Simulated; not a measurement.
# From PBE to G0W0: Y2CF2/Y2CF2 (MXene multilayer), part 2 of 3

How far does one-shot GW move the PBE gap of Y2CF2/Y2CF2 (MXene multilayer)?

PBE, then G0W0 on it, plane waves, PAW. Known limits of the many-body steps: finite bands, screening cutoff and k mesh; no spin-orbit coupling in G0W0; screening cutoff under 40 eV in some runs.

So far: The structure; Relaxing the structure.

### Step 3. Bands along the symmetry lines

Levels along a band path and on the mesh show where this functional puts the band edges.

This step: DFT, PBE, plane waves, PAW.

The cell differs from the one that the last finished run ended in (c 50.600 → 46.300 Å).

The input, input.yaml:

```yaml
crystal:
  lattice:
    - [3.5911971115, 0.0, 0.0]
    - [-1.7955985558, 3.1100679286, 0.0]
    - [0.0, 0.0, 46.3]
  atoms:
    - { symbol: C, position: [0.0, 0.0, 0.4297657445] }
    - { symbol: "Y", position: [0.3333333333, 0.6666666667, 0.4591384985] }
    - { symbol: "Y", position: [0.6666666667, 0.3333333333, 0.4002769167] }
    - { symbol: F, position: [0.6666666667, 0.3333333333, 0.4834332773] }
    - { symbol: F, position: [0.3333333333, 0.6666666667, 0.375222731] }
    - { symbol: C, position: [0.0, 0.0, 0.5702342555] }
    - { symbol: "Y", position: [0.3333333333, 0.6666666667, 0.5997230833] }
    - { symbol: "Y", position: [0.6666666667, 0.3333333333, 0.5408615015] }
    - { symbol: F, position: [0.6666666667, 0.3333333333, 0.624777269] }
    - { symbol: F, position: [0.3333333333, 0.6666666667, 0.5165667227] }
  periodic: [true, true, false]
kpoints:
  mp_grid: { grid: [6, 6, 1] }
  band_path:
    path:
      - [0, 0, 0]
      - [0.5, 0, 0]
      - [0.3333333333333, 0.3333333333333, 0]
      - [0, 0, 0]
    npoints: 10
hamiltonian:
  xc: pbe
scf:
  occupations: { method: fermi_dirac, width: 0.02 }
  n_extra_bands: 7
output:
  eigenvalues: true
  forces: true
  stress: true
  write_density: true
  write_potential: true
  elf: true
  volumetric_format: npy
```

Started as:

```console
$ dft run input.yaml --threads 4 --pin off --max-ram 17510MiB --backend cpu --events-out ev --progress --plain --runs-dir out
```

Numbers of over 12 decimals in the logs are rounded to 6 here.

Output:

```text
[...]
Crystal: 10 atoms, lattice volume = 517.119 Å³
Basis set: ecut = 420 eV, 9935 PW (Γ), exchange–correlation on 50×50×640 points (8 copies of the dense FFT grid, shifted against one another)
Bands: 47, of which v1, the nominal top of the filled ones, is band 40 counted from 1 (39 counted from 0)
Symmetry: 12 space group operations
[...]
k-points: 7 of 36
[...]
SCF iter   1: F=—  HF=-19143.005333 eV  |F-HF|=—  |Δ(HF+E_count)|=         —  Δρ=2.53e-3  dr2=3.42e-2  ethr=1.77e-3  ⟨swp⟩=19.4  Hψ=2123  notcnv=0  defer=1
[...]
SCF iter   9: F=-19142.998589 eV  HF=-19142.998589 eV  |F-HF|=7.03e-9  |Δ(HF+E_count)|=   2.63e-7  Δρ=3.80e-6  dr2=7.31e-8  ethr=1.25e-10  ⟨swp⟩=27.4  Hψ=3670  notcnv=0
SCF 1 converged in 9 iterations: F = -19142.998589 eV  dr2 = 7.31e-8
[...]
NSCF: frozen V_eff on 31 k-points
WARN: The output density's exchange-correlation potential varies sharply where the density is thin. Do not read a vacuum level from v_tot or v_xc, or from such a field of the output density. On a cell that repeats whose density bears no net charge and no dipole along the vacuum's axis use v_es (v_loc + v_h of the components); under efield.dipole_correction with no amplitude use v_es + v_field, which holds any externa [...]
SCF converged after 9 iterations
Free energy (F): -19142.998589 eV
[...]
Internal energy: -19142.998589 eV  (E = F + TS)
E sigma→0 (E₀):  -19142.998589 eV
Fermi energy:    -3.680792 eV
[...]
--- Forces (eV/Å), atoms counted from 1 ---
  atom   1  C      0.00000000    -0.00000000    -0.01568491
  atom   2  Y     -0.00000000     0.00000000    -0.05032772
  atom   3  Y      0.00000000    -0.00000000    -0.07120633
  atom   4  F      0.00000000    -0.00000000     0.00132971
  atom   5  F      0.00000000     0.00000000    -0.02824989
  atom   6  C      0.00000000     0.00000000     0.01568491
  atom   7  Y     -0.00000000     0.00000000     0.07120633
  atom   8  Y      0.00000000    -0.00000000     0.05032772
  atom   9  F     -0.00000000    -0.00000000     0.02824989
  atom  10  F     -0.00000000     0.00000000    -0.00132971
  max |Σ_I F_I| component: 3.47e-18 eV/Å
--- 2D stress c σ (N/m, compression-positive) ---
        2.857861      -0.000000       0.000000
       -0.000000       2.857861       0.000000
        0.000000       0.000000       0.000000
  P = ½ c Tr σ = 2.8579 N/m
--- Band table (eV; the first three rows and the last of 7) ---
  k-point 0: bands = [... 36 lower, -4.2436, -4.2436, -4.2430, -4.2430, -1.4124 (-1.4125°), -1.3900 (-1.3900°), -1.1422, -1.1422, ... 3 higher]
  k-point 1: bands = [... 36 lower, -4.9024, -4.8161, -4.3448, -4.3105, -1.8707, -1.7779, -1.1519 (-1.1519°), -1.0314 (-1.0314°), ... 3 higher]
  k-point 2: bands = [... 36 lower, -4.9584, -4.9108, -4.4174, -4.3930, -2.7760, -2.6140, -0.5328, -0.2734, ... 3 higher]
  k-point 6: bands = [... 36 lower, -5.3869, -5.3869, -4.8265, -4.7983, -1.4023, -1.1840, -0.3802, -0.3802, ... 3 higher]
  ° read free of the cell's end (the report's vacuum.weakly_bound_levels)
```

Wall time 11 s (4 threads of Arm Neoverse V1, shared host); peak memory 1.1 GiB; 43 s of CPU time.

Reading the cycles: dr2 is the Hartree energy of the density residual (eV), the measure of convergence; HF is the Harris–Foulkes estimate of the energy, which meets the free energy F at convergence.

This step gave:

| Quantity | Value |
| --- | --- |
| filled bands | 40 |
| gap | 1.118 eV |
| valence top at | Γ |
| conduction bottom at | M |
| least direct gap | 1.278 eV |
| cell height | 46.30 Å |
| thickness between outer atoms | 11.55 Å |
| ionisation potential (top face) | 4.243 eV |
| electron affinity (top face) | 3.125 eV |

Over mesh and path the gap is 1.118 eV, from k = Γ to k = (0.500, 0.000, 0.000). The least direct gap found is 1.278 eV, at k = (0.500, 0.000, 0.000). The program's warnings for this run: xc potential rough in thin density.

Electronic bands along the path, in eV, zero at the top of the highest nominally filled band:

| point | band 37 | band 38 | band 39 | band 40 | band 41 | band 42 | band 43 | band 44 |
| --- | --- | --- | --- | --- | --- | --- | --- | --- |
| Γ | 0.00 | 0.00 | 0.00 | 0.00 | 2.83 | 2.85 | 3.10 | 3.10 |
| halfway | -0.88 | -0.81 | -0.15 | -0.12 | 1.88 | 2.01 | 3.32 | 3.54 |
| M | -0.58 | -0.53 | -0.18 | -0.16 | 1.12 | 1.31 | 4.25 | 4.58 |
| halfway | -0.70 | -0.67 | -0.58 | -0.54 | 1.95 | 2.12 | 3.96 | 4.29 |
| K | -1.14 | -1.14 | -0.58 | -0.56 | 2.84 | 3.06 | 3.86 | 3.86 |
| halfway | -0.85 | -0.80 | -0.42 | -0.42 | 2.58 | 2.59 | 2.69 | 2.75 |
| Γ | 0.00 | 0.00 | 0.00 | 0.00 | 2.83 | 2.85 | 3.10 | 3.10 |

Valence density in the ca plane at fractional y = 0.333, with atoms of Y and F within 0.2 Å of it. It is the smooth field of the valence electrons, not physical close to the nuclei.

Ten steps, logarithmic in the rise over the least value, from '0' (0 e/Å³) to '9' (11 e/Å³), each cell a mean:
```
00000000000000000124443221111233211124443221
00000000000000000246764211112477521256764211
00000000000000000367776311113699731367776311
00000000000000000257775311112689731357775211
00000000000000000135653211111355311135653211
00000000000000001112322222222222111122322222
00000000000000001111112232232210011111112232
00000000000000011211112233333210011211112233
00000000000000001111122222222111011111222222
```
Columns run along c (16.0 Å, from fractional 0.24 to 0.59 of the cell), rows up along a (3.6 Å). Atoms in or near the plane, at fractional coordinates: Y at (0.40, 0.67), F at (0.48, 0.67), Y at (0.54, 0.67).

ELF in the ca plane at fractional y = 0.333, with atoms of Y and F within 0.2 Å of it. It is the smooth field of the valence electrons, not physical close to the nuclei.

Values, 5 rows by 16 columns, each cell a mean:
```
0.00 0.00 0.00 0.00 0.00 0.03 0.26 0.68 0.29 0.20 0.25 0.62 0.12 0.56 0.51 0.27
0.00 0.00 0.00 0.00 0.00 0.01 0.54 0.68 0.40 0.11 0.52 0.69 0.31 0.72 0.71 0.12
0.00 0.00 0.00 0.00 0.00 0.03 0.29 0.71 0.29 0.20 0.27 0.64 0.13 0.59 0.53 0.25
0.00 0.00 0.00 0.00 0.02 0.21 0.24 0.14 0.58 0.30 0.16 0.06 0.20 0.12 0.33 0.57
0.00 0.00 0.00 0.00 0.02 0.22 0.26 0.13 0.61 0.31 0.17 0.04 0.21 0.12 0.35 0.58
```
Columns run along c (16.0 Å, from fractional 0.24 to 0.59 of the cell), rows up along a (3.6 Å). Atoms in or near the plane, at fractional coordinates: Y at (0.40, 0.67), F at (0.48, 0.67), Y at (0.54, 0.67).

### Step 4. G0W0 on the 6×6×1 mesh

G0W0 replaces the xc potential by a self-energy built once from the orbitals of the start. Levels are corrected in the window of bands that the input names, at points of the mesh.

This step: G0W0 on PBE, plane waves, PAW.

input.yaml, the sections that differ from step 3:

```yaml
kpoints:
  mp_grid: { grid: [6, 6, 1] }
scf:
  occupations: { method: fixed }
  convergence: { dr2_threshold: 1.0e-10 }
gw:
  n_empty_bands: 415
  ecut_chi: 50.0
  qp_bands: [v3, c3]
  qp_kpoints: band_edges
  screening: { model: contour_deformation }
# crystal, hamiltonian: as in step 3
# output: removed
```

Output:

```text
[...]
Crystal: 10 atoms, lattice volume = 517.119 Å³
Basis set: ecut = 420 eV, 9935 PW (Γ)
Bands: 50, of which v1, the nominal top of the filled ones, is band 40 counted from 1 (39 counted from 0)
Symmetry: 12 space group operations
[...]
k-points: 7 of 36
[...]
SCF iter   1: F=—  HF=-19143.005363 eV  |F-HF|=—  |Δ(HF+E_count)|=         —  Δρ=2.52e-3  dr2=3.39e-2  ethr=1.77e-3  ⟨swp⟩=7.7  Hψ=1702  notcnv=0  defer=51
[...]
SCF iter  13: F=-19142.998458 eV  HF=-19142.998458 eV  |F-HF|=5.09e-11  |Δ(HF+E_count)|=  5.46e-11  Δρ=5.47e-8  dr2=3.06e-11  ethr=1.00e-12  ⟨swp⟩=2.1  Hψ=780  notcnv=0
SCF 1 converged in 13 iterations: F = -19142.998458 eV  dr2 = 3.06e-11
[...]
G₀W₀ screening: q 1/7
[... further progress lines ...]
SCF converged after 13 iterations
Free energy (F): -19142.998458 eV
[...]
Internal energy: -19142.998458 eV  (E = F + TS)
E sigma→0 (E₀):  -19142.998458 eV
Fermi energy:    -4.242699 eV
[...]
--- Band table (eV; the first three rows and the last of 7) ---
  k-point 0: bands = [... 36 lower, -4.2433, -4.2433, -4.2427, -4.2427, -1.4106 (-1.4106°), -1.3881 (-1.3881°), -1.1420 (-1.1420°), -1.1420 (-1.1420°), ... 6 higher]
  k-point 1: bands = [... 36 lower, -4.9022, -4.8159, -4.3445, -4.3102, -1.8705, -1.7776, -1.1510 (-1.1510°), -1.0300 (-1.0300°), ... 6 higher]
  k-point 2: bands = [... 36 lower, -4.9581, -4.9106, -4.4171, -4.3927, -2.7758, -2.6137, -0.5325, -0.2728, ... 6 higher]
  k-point 6: bands = [... 36 lower, -5.3866, -5.3866, -4.8263, -4.7980, -1.4021, -1.1838, -0.3800, -0.3800, ... 6 higher]
  ° read free of the cell's end (the report's vacuum.weakly_bound_levels)
--- G₀W₀: contour deformation, 7 samples at zero and on the imaginary axis and 2 off it, 36 q-points, 415 empty bands' worth ---
  eigenvalues of the whole cell's RPA ε∞ on this k-mesh (on a slab, of 1 + 4πα/V) = 1.2143, 3.4668, 3.4668; static W/v taken at q = 0 is 0.445754
  gw.qp_kpoints: band_edges: 6 of 7 stored k-points solved, in 1 pass; an edge of the gap read off the rows below is read off those points alone
    valence top: of the k-points left out ik 6 came nearest to being solved in a further pass, in band 40 (counted from 1, as in the quasiparticle table): it holds the edge there only if its correction is more favourable than any solved in that band by at least 0.555 eV; those differ by 0.145 eV
    conduction bottom: of the k-points left out ik 6 came nearest to being solved in a further pass, in band 41 (counted from 1, as in the quasiparticle table): it holds the edge there only if its correction is more favourable than any solved in that band by at least 1.455 eV; those differ by 0.351 eV
    ik  band        ε_KS         Σx   Σc(E_QP)       V_xc       Z   E_QP_lin       E_QP  E_QP is
     0    38     -4.2433   -17.1457     1.9722   -15.1149  0.7093    -4.3020    -4.3018  root
     0    39     -4.2427   -17.0798     1.9574   -15.0638  0.7092    -4.3014    -4.3012  root
     0    40     -4.2427   -17.0798     1.9574   -15.0638  0.7092    -4.3014    -4.3012  root
     0    41     -1.4106    -3.8995    -2.7887    -7.1384  0.7977    -0.9498    -0.9605  root
     0    42     -1.3881    -3.8957    -2.7615    -7.1238  0.7971    -0.9097    -0.9216  root
     0    43     -1.1420    -8.5197    -4.7473   -14.1789  0.7192    -0.1526    -0.2302  root
     1    38     -4.8159   -16.7544     2.1193   -14.4885  0.6991    -4.9637    -4.9625  root
     1    39     -4.3445   -16.7915     1.9388   -14.7879  0.7074    -4.4095    -4.4093  root
     1    40     -4.3102   -16.9121     1.9561   -14.8930  0.7081    -4.3734    -4.3732  root
     1    41     -1.8705    -8.4214    -4.2599   -13.4826  0.7312    -1.0180    -1.0691  root
     1    42     -1.7776    -8.4915    -4.3087   -13.6171  0.7281    -0.9044    -0.9607  root
     1    43     -1.1510    -5.9304    -3.6335   -10.1480  0.7621    -0.5465    -0.5670  root
     2    38     -4.9106   -17.2201     2.4091   -14.5640  0.7010    -5.1610    -5.1575  root
     2    39     -4.4171   -16.8025     1.9940   -14.7341  0.7056    -4.4918    -4.4915  root
     2    40     -4.3927   -16.8631     1.9989   -14.7904  0.7061    -4.4667    -4.4664  root
     2    41     -2.7758    -8.6126    -3.8861   -13.2443  0.7402    -1.9938    -2.0302  root
     2    42     -2.6137    -8.8281    -3.9169   -13.5019  0.7364    -1.8154    -1.8568  root
     2    43     -0.5325    -7.5359    -4.1720   -12.4075  0.7337     0.2033     0.1671  root
     3    38     -4.7770   -17.0441     2.3197   -14.5153  0.7028    -4.9884    -4.9861  root
     3    39     -4.4218   -16.9597     2.0366   -14.8441  0.7052    -4.5011    -4.5008  root
     3    40     -4.4028   -16.9972     2.0374   -14.8814  0.7057    -4.4816    -4.4813  root
     3    41     -3.1251    -8.6876    -3.7278   -13.1339  0.7423    -2.3750    -2.4066  root
     3    42     -2.9297    -9.0582    -3.7364   -13.5274  0.7383    -2.1602    -2.1969  root
     3    43      0.0073    -8.0797    -4.5624   -13.4399  0.7214     0.8458     0.8051  root
     4    38     -5.0437   -17.1450     2.3699   -14.5007  0.7003    -5.3224    -5.3180  root
     4    39     -4.6659   -16.3641     1.9263   -14.3342  0.7020    -4.7700    -4.7695  root
     4    40     -4.6658   -16.4343     1.9536   -14.3785  0.7018    -4.7685    -4.7680  root
     4    41     -1.6619    -8.5557    -4.2422   -13.5770  0.7267    -0.8334    -0.8827  root
     4    42     -1.6554    -9.2588    -4.1599   -14.2543  0.7212    -0.7596    -0.8198  root
     4    43     -1.5560    -8.3761    -4.4214   -13.6155  0.7216    -0.6789    -0.7380  root
     5    38     -4.9183   -16.4318     2.0857   -14.1803  0.6974    -5.0856    -5.0841  root
     5    39     -4.8203   -16.8287     2.2770   -14.3522  0.7008    -5.0220    -5.0198  root
     5    40     -4.7978   -16.9214     2.2967   -14.4217  0.7016    -5.0030    -5.0008  root
     5    41     -2.2165    -9.1087    -3.9391   -13.8362  0.7310    -1.3794    -1.4280  root
     5    42     -2.0574    -9.1828    -4.0264   -14.0069  0.7254    -1.2045    -1.2597  root
     5    43     -0.6170    -8.7177    -4.5737   -14.1275  0.6878     0.2349     0.2191  root
```

The job ended after 4.5 min (4 threads; peak memory 3.5 GiB; 18 min of CPU time).

Numbers from this step:

- bands summed: 455
- plane waves in the screening matrix: 401
- q-points in the mesh: 36
- G0W0 gap over the corrected points: 1.895 eV
- k of the valence top: 0, 0, 0
- k of the conduction bottom: 0, -0.5, 0
- starting gap on the mesh: 1.118 eV
- Z at the valence top: 0.7092
- Z at the conduction bottom: 0.7423
- least direct G0W0 gap over the corrected points: 2.075 eV

Over 6 of 7 irreducible mesh points the G0W0 gap is 1.895 eV, from k = Γ to k = (0.000, -0.500, 0.000). The PBE gap of this run on the mesh is 1.118 eV. The two states that bound the G0W0 gap lie that far apart at the start, so the correction of the gap is 1.895 − 1.118 = +0.777 eV.

Labels follow the order of the start: v1 is the top filled band, c1 the lowest empty one; levels that stay degenerate share a row, the window can cut a multiplet, doubted levels are not marked in this list, bands outside the window were not corrected, and the list may be a part of the corrected levels. The levels before and after the correction (eV, zero at the valence-band top of each column):

|  | conduction bottom | valence top |
| --- | --- | --- |
| Kohn-Sham | 1.12 | 0.00 |
| G0W0 | 1.89 | 0.00 |

|  | level | occupation | energy (eV) |
| --- | --- | --- | --- |
| Kohn-Sham | Γ v3-v1 | 2 | -0.001 |
| Kohn-Sham | Γ c1 | 0 | 2.832 |
| Kohn-Sham | Γ c2 | 0 | 2.855 |
| Kohn-Sham | Γ c3 | 0 | 3.101 |
| Kohn-Sham | (0 -0.5 0) v3 | 2 | -0.534 |
| Kohn-Sham | (0 -0.5 0) v2 | 2 | -0.179 |
| Kohn-Sham | (0 -0.5 0) v1 | 2 | -0.160 |
| Kohn-Sham | (0 -0.5 0) c1 | 0 | 1.118 |
| Kohn-Sham | (0 -0.5 0) c2 | 0 | 1.313 |
| Kohn-Sham | (0 -0.5 0) c3 | 0 | 4.250 |
| G0W0 | Γ v3-v1 | 2 | -0.001 |
| G0W0 | Γ c1 | 0 | 3.341 |
| G0W0 | Γ c2 | 0 | 3.380 |
| G0W0 | Γ c3 | 0 | 4.071 |
| G0W0 | (0 -0.5 0) v3 | 2 | -0.685 |
| G0W0 | (0 -0.5 0) v2 | 2 | -0.200 |
| G0W0 | (0 -0.5 0) v1 | 2 | -0.180 |
| G0W0 | (0 -0.5 0) c1 | 0 | 1.895 |
| G0W0 | (0 -0.5 0) c2 | 0 | 2.104 |
| G0W0 | (0 -0.5 0) c3 | 0 | 5.106 |

The parts of the quasiparticle energy for the two states that bound the G0W0 gap, in eV on the run's own scale (QP = start + Σx + Σc − Vxc, with Σc at the quasiparticle energy):

| edge | k | band | start | Σx | Σc | Vxc | Z | QP |
| --- | --- | --- | --- | --- | --- | --- | --- | --- |
| valence top | Γ | 39 | −4.243 | −17.080 | 1.957 | −15.064 | 0.709 | −4.301 |
| conduction bottom | (0.000, -0.500, 0.000) | 41 | −3.125 | −8.688 | −3.728 | −13.134 | 0.742 | −2.407 |

(Part 2 of 3 ends here.)

[Paths, hosts, dates, memory and timing lines, banners, echoed tables and standing remarks are left out of the program output.]

[Logs are printed without paths, hosts, clocks, repeated set-up lines and the standing remarks that a program may print on its own settings, such as how far it seeks lower states.]

[Runs of the session that timed out or met a known fault of the program may be left out.]

[Cells called generated may have been cut or substituted from an entry of the Crystallography Open Database or the Materials Project.]

[Hosts, paths, dates, database ids (printed as entryN), source tags and the programs' standing remarks are cut or masked in the printed files.]
